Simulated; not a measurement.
# Simulated STM of 1T-SiSTe, 2 layers, AB, part 3 of 3

What would an STM show on 1T-SiSTe, 2 layers, AB at several biases?

Plane-wave DFT, PBE-D4, built-in PAW (the session's first sound run).

So far. Step 2 (Relaxing the slab): The lattice constant a goes from 3.361 to 3.486 Å. Step 3 (Band densities for the images): Over the biases and setpoints the corrugation runs from 0.046 to 0.52 Å.

## 4. Varying the input

Level of this step: plane-wave DFT, PBE-D4, built-in PAW; Tersoff-Hamann images.

A run with a changed input: it repeats the earlier run that gave the images with kpoints.mp_grid.grid from [24, 24, 1] to [5, 5, 1]; its output block differs too.

input.yaml

```yaml
crystal:
  lattice:
    - [3.4856747751, 0.0, 0.0]
    - [-1.7428373875, 3.0186829045, 0.0]
    - [0.0, 0.0, 26.2460349098]
  atoms:
    - { symbol: Te, position: [0.6666666667, 0.3333333333, 0.323858443] }
    - { symbol: Si, position: [0.0, 0.0, 0.3907076395] }
    - { symbol: S, position: [0.3333333333, 0.6666666667, 0.438472205] }
    - { symbol: Te, position: [0.0, 0.0, 0.5610764387] }
    - { symbol: Si, position: [0.3333333333, 0.6666666667, 0.6284996551] }
    - { symbol: S, position: [0.6666666667, 0.3333333333, 0.676141557] }
kpoints:
  mp_grid: { grid: [5, 5, 1] }
hamiltonian:
  xc: pbe
  dispersion: d4
scf:
  occupations: { method: fermi_dirac, width: 0.05 }
  convergence: { dr2_threshold: 1.0e-09 }
  n_extra_bands: 13
efield:
  axis: 3
  dipole_correction: true
  ramp_position: 0.97
  ramp_width: 0.06
output:
  band_densities: [{ e_range: [-1.5, 0] }, { e_range: [0, 1.5] }]
  write_potential: true
  write_density: true
  volumetric_format: npy
```

Started as:

```sh
dft run input.yaml --threads 2 --pin off --max-ram 3072MiB --backend cpu --events-out ev --progress --plain --runs-dir out
```

Numbers of over 12 decimals in the logs are rounded to 6 here.

Log:

```text
[...]
Crystal: 6 atoms, lattice volume = 276.165 Å³
Basis set: ecut = 420 eV, 5385 PW (Γ)
Bands: 39, of which v1, the nominal top of the filled ones, is band 26 counted from 1 (25 counted from 0)
Symmetry: 6 space group operations
[...]
k-points: 5 of 25 (time reversal used)
[...]
SCF iter   1: F=—  HF=-17038.609425 eV  |F-HF|=—  |Δ(HF+E_count)|=         —  Δρ=3.81e-3  dr2=5.94e-1  ethr=1.77e-3  p=-0.073 e·Å  D=-4.77e-2 V/Å  ΔV_dip=1.25 eV  dr2_dipole=1.09e-1  V_vac-E_F(+/−)=5.20/3.94 eV  ⟨swp⟩=9.0  Hψ=1087  notcnv=0  defer=9
[...]
SCF iter  11: F=-17038.570913 eV  HF=-17038.570913 eV  |F-HF|=3.64e-11  |Δ(HF+E_count)|=   2.05e-9  Δρ=2.93e-7  dr2=3.28e-10  ethr=1.92e-12  p=-0.052 e·Å  D=-3.41e-2 V/Å  ΔV_dip=0.90 eV  dr2_dipole=9.82e-12  V_vac-E_F(+/−)=5.24/4.34 eV  ⟨swp⟩=12.8  Hψ=1049  notcnv=0
SCF 1 converged in 11 iterations: F = -17038.570913 eV  dr2 = 3.28e-10
[...]
SCF converged after 11 iterations
Free energy (F): -17038.570913 eV
[...]
Internal energy: -17038.539913 eV  (E = F + TS)
E sigma→0 (E₀):  -17038.555413 eV
Entropy (-TS):   -0.030999 eV (-5.167 meV/atom)
Fermi energy:    1.748265 eV
Dipole field:    D = -0.034108 V/Å  (p = -0.052056 e·Å, saw-weighted, corrected)
Work function:   Φ+ = 5.2373 eV   Φ− = 4.3420 eV
[...]
--- Band table (eV; the first three rows and the last of 5) ---
  k-point 0: bands = [... 22 lower, 2.2717, 2.2717, 2.3168, 2.3168, 2.8124, 3.2398, 5.0490, 5.3234, ... 9 higher]
  k-point 1: bands = [... 22 lower, -0.4607, 0.1176, 1.7377, 1.8332, 3.1286, 3.2495, 5.0104, 5.4301, ... 9 higher]
  k-point 2: bands = [... 22 lower, -0.6033, 0.0430, 0.9212, 1.0557, 1.2681, 1.5901, 4.5364, 4.7804, ... 9 higher]
  k-point 4: bands = [... 22 lower, -0.8784, -0.7025, -0.2841, 0.0687, 2.1534, 2.6706, 5.2229, 5.4931, ... 9 higher]
--- Band densities, each state counted as filled ---
  window                                       electrons  max residual (eV)  cut levels
  e_range: [-1.5, 0]                            2.880000             4.0e-6           0
  e_range: [0, 1.5]                             2.880000             2.6e-4           0
```

The job ended after 7.1 s (2 threads of Arm Neoverse N1, shared host; peak memory 0.47 GiB).

```tsv
quantity	this run	earlier run	difference
work function, upper face (eV)	5.237	5.058	0.18
work function, lower face (eV)	4.342	4.306	0.036
dipole along the normal (e·Å)	-0.05206	-0.04375	-0.0083
decay constant at -1.5 V (Å⁻¹)	1.466	1.380	0.085
corrugation at -1.5 V, setpoint from 2.5 Å (Å)	0.5358	0.4162	0.12
decay constant at +1.5 V (Å⁻¹)	1.074	1.172	-0.098
corrugation at +1.5 V, setpoint from 2.5 Å (Å)	0.2364	0.1225	0.11
```

What moves beyond 0.01 in its unit (for the dipole 0.5 % and 5e-5 e·Å, for corrugations under 0.1 Å a tenth of their size): dipole along the normal (-0.0083 e·Å), work function, upper face (+0.179 eV), corrugation at -1.5 V, setpoint from 2.5 Å (+0.12 Å), corrugation at +1.5 V, setpoint from 2.5 Å (+0.114 Å) and decay constant at +1.5 V (-0.0977 Å⁻¹), among others.

The change shows in the results, which are not taken further.

## 5. The same run with other settings

Another changed input: it repeats the earlier run that gave the images with efield.dipole_correction from true to false and efield.amplitude to 0.1; its output block differs too.

Changes to input.yaml since step 4:

```diff
@@ -13,3 +13,3 @@
 kpoints:
-  mp_grid: { grid: [5, 5, 1] }
+  mp_grid: { grid: [24, 24, 1] }
 hamiltonian:
@@ -23,5 +23,6 @@
   axis: 3
-  dipole_correction: true
+  dipole_correction: false
   ramp_position: 0.97
   ramp_width: 0.06
+  amplitude: 0.1
 output:
```

Log:

```text
[...]
Crystal: 6 atoms, lattice volume = 276.165 Å³
Basis set: ecut = 420 eV, 5385 PW (Γ)
Bands: 39, of which v1, the nominal top of the filled ones, is band 26 counted from 1 (25 counted from 0)
Symmetry: 6 space group operations
[...]
k-points: 61 of 576 (time reversal used)
[...]
SCF iter   1: F=—  HF=-17038.613600 eV  |F-HF|=—  |Δ(HF+E_count)|=         —  Δρ=4.30e-3  dr2=2.41e0  ethr=1.77e-3  p=-0.073 e·Å  V_vac-E_F(+/−)=5.79/3.28 eV  ⟨swp⟩=9.6  Hψ=13890  notcnv=0  defer=126
[...]
SCF iter   9: F=-17038.540350 eV  HF=-17038.540350 eV  |F-HF|=1.56e-10  |Δ(HF+E_count)|=   1.21e-9  Δρ=2.29e-7  dr2=1.02e-10  ethr=1.92e-12  p=0.041 e·Å  V_vac-E_F(+/−)=5.84/3.50 eV  ⟨swp⟩=14.9  Hψ=10472  notcnv=0
SCF 1 converged in 9 iterations: F = -17038.540350 eV  dr2 = 1.02e-10
[...]
SCF converged after 9 iterations
Free energy (F): -17038.540350 eV
[...]
Internal energy: -17038.523589 eV  (E = F + TS)
E sigma→0 (E₀):  -17038.531970 eV
Entropy (-TS):   -0.016762 eV (-2.794 meV/atom)
Fermi energy:    1.821472 eV
Dipole field:    D = 0.027170 V/Å  (p = 0.041466 e·Å, saw-weighted)
Work function:   not extracted (applied field tilts the vacuum); planar V_es + V_field profile in the machine report
[...]
--- Band table (eV; the first three rows and the last of 61) ---
  k-point 0: bands = [... 22 lower, 2.3442, 2.3442, 2.4254, 2.4254, 2.7443, 3.1559, 4.9320, 5.3255, ... 9 higher]
  k-point 1: bands = [... 22 lower, 2.0963, 2.1894, 2.3248, 2.4068, 2.9245, 3.2914, 4.9766, 5.2554, ... 9 higher]
  k-point 2: bands = [... 22 lower, 1.5381, 1.6512, 2.2604, 2.3464, 3.2557, 3.5620, 4.9515, 5.1401, ... 9 higher]
  k-point 60: bands = [... 22 lower, -0.8769, -0.7227, -0.0857, -0.0640, 2.3475, 2.4346, 5.3219, 5.4820, ... 9 higher]
--- Band densities, each state counted as filled ---
  window                                       electrons  max residual (eV)  cut levels
  e_range: [-1.5, 0]                            3.250000             7.3e-6           0
  e_range: [0, 1.5]                             3.180556             4.9e-4           0
```

Run time: 73 s. Hardware: 2 threads; peak memory 0.95 GiB; 2.4 min of CPU time.

```tsv
quantity	this run	earlier run	difference
dipole along the normal (e·Å)	0.04147	-0.04375	0.085
decay constant at -1.5 V (Å⁻¹)	1.425	1.380	0.045
corrugation at -1.5 V, setpoint from 2.5 Å (Å)	0.4172	0.4162	0.0010
decay constant at +1.5 V (Å⁻¹)	1.237	1.172	0.065
corrugation at +1.5 V, setpoint from 2.5 Å (Å)	0.1248	0.1225	0.0023
```

The applied field differs between the two, so the dipoles differ in any case.

With the dipole correction off, the periodic images add a field of their own to the typed one.

Besides the dipole, what moves beyond 0.01 in its unit (for the dipole 0.5 % and 5e-5 e·Å, for corrugations under 0.1 Å a tenth of their size): decay constant at +1.5 V (+0.0652 Å⁻¹) and decay constant at -1.5 V (+0.0451 Å⁻¹).

These numbers are not those of the isolated slab.

## 6. Outcome

```
work function                                                         : 5.06 eV
filled states, sample bias -1 V, setpoint the mean density at 2.5 Å   : corrugation 0.31 Å, highest over S
filled states, sample bias -1 V, setpoint the mean density at 4 Å     : corrugation 0.12 Å, highest 2.0 Å off the nearest upper atom (S)
filled states, sample bias -1.5 V, setpoint the mean density at 2.5 Å : corrugation 0.42 Å, highest over S
filled states, sample bias -1.5 V, setpoint the mean density at 4 Å   : corrugation 0.14 Å, highest over S
filled states, sample bias -2.5 V, setpoint the mean density at 2.5 Å : corrugation 0.52 Å, highest over S
filled states, sample bias -2.5 V, setpoint the mean density at 4 Å   : corrugation 0.17 Å, highest over S
empty states, sample bias +1 V, setpoint the mean density at 2.5 Å    : corrugation 0.15 Å, highest 1.0 Å off the nearest upper atom (S)
empty states, sample bias +1 V, setpoint the mean density at 4 Å      : corrugation 0.15 Å, highest 2.0 Å off the nearest upper atom (S)
empty states, sample bias +1.5 V, setpoint the mean density at 2.5 Å  : corrugation 0.12 Å, highest 1.0 Å off the nearest upper atom (S)
empty states, sample bias +1.5 V, setpoint the mean density at 4 Å    : corrugation 0.087 Å, highest 2.0 Å off the nearest upper atom (S)
empty states, sample bias +2.5 V, setpoint the mean density at 2.5 Å  : corrugation 0.13 Å, highest over S
empty states, sample bias +2.5 V, setpoint the mean density at 4 Å    : corrugation 0.046 Å, highest 2.0 Å off the nearest upper atom (S)
```

**Reading.** The bright spots lie over S or, by bias and height, over a site between the upper atoms in the filled states and over a point to the side of S or, by bias and height, over a site between the upper atoms or, by bias and height, over S in the empty states, with corrugations from 0.046 to 0.52 Å. Between 3 and 5 Å the density falls as exp(−2κz) with κ from 1.05 to 1.43 Å⁻¹, so the current drops by a factor of 8.2 to 17 per ångström. The Tersoff-Hamann model takes an s-wave tip and leaves out forces between tip and sample. Images nearer than 3 Å are at the edge of what it can describe. Spin-orbit coupling is left out, which matters for the bands of elements this heavy.

[Logs are printed without paths, hosts, clocks, repeated set-up lines and the standing remarks that a program may print on its own settings, such as how far it seeks lower states.]

[Hosts, paths, dates, database ids (printed as entryN), source tags and the programs' standing remarks are cut or masked in the printed files.]
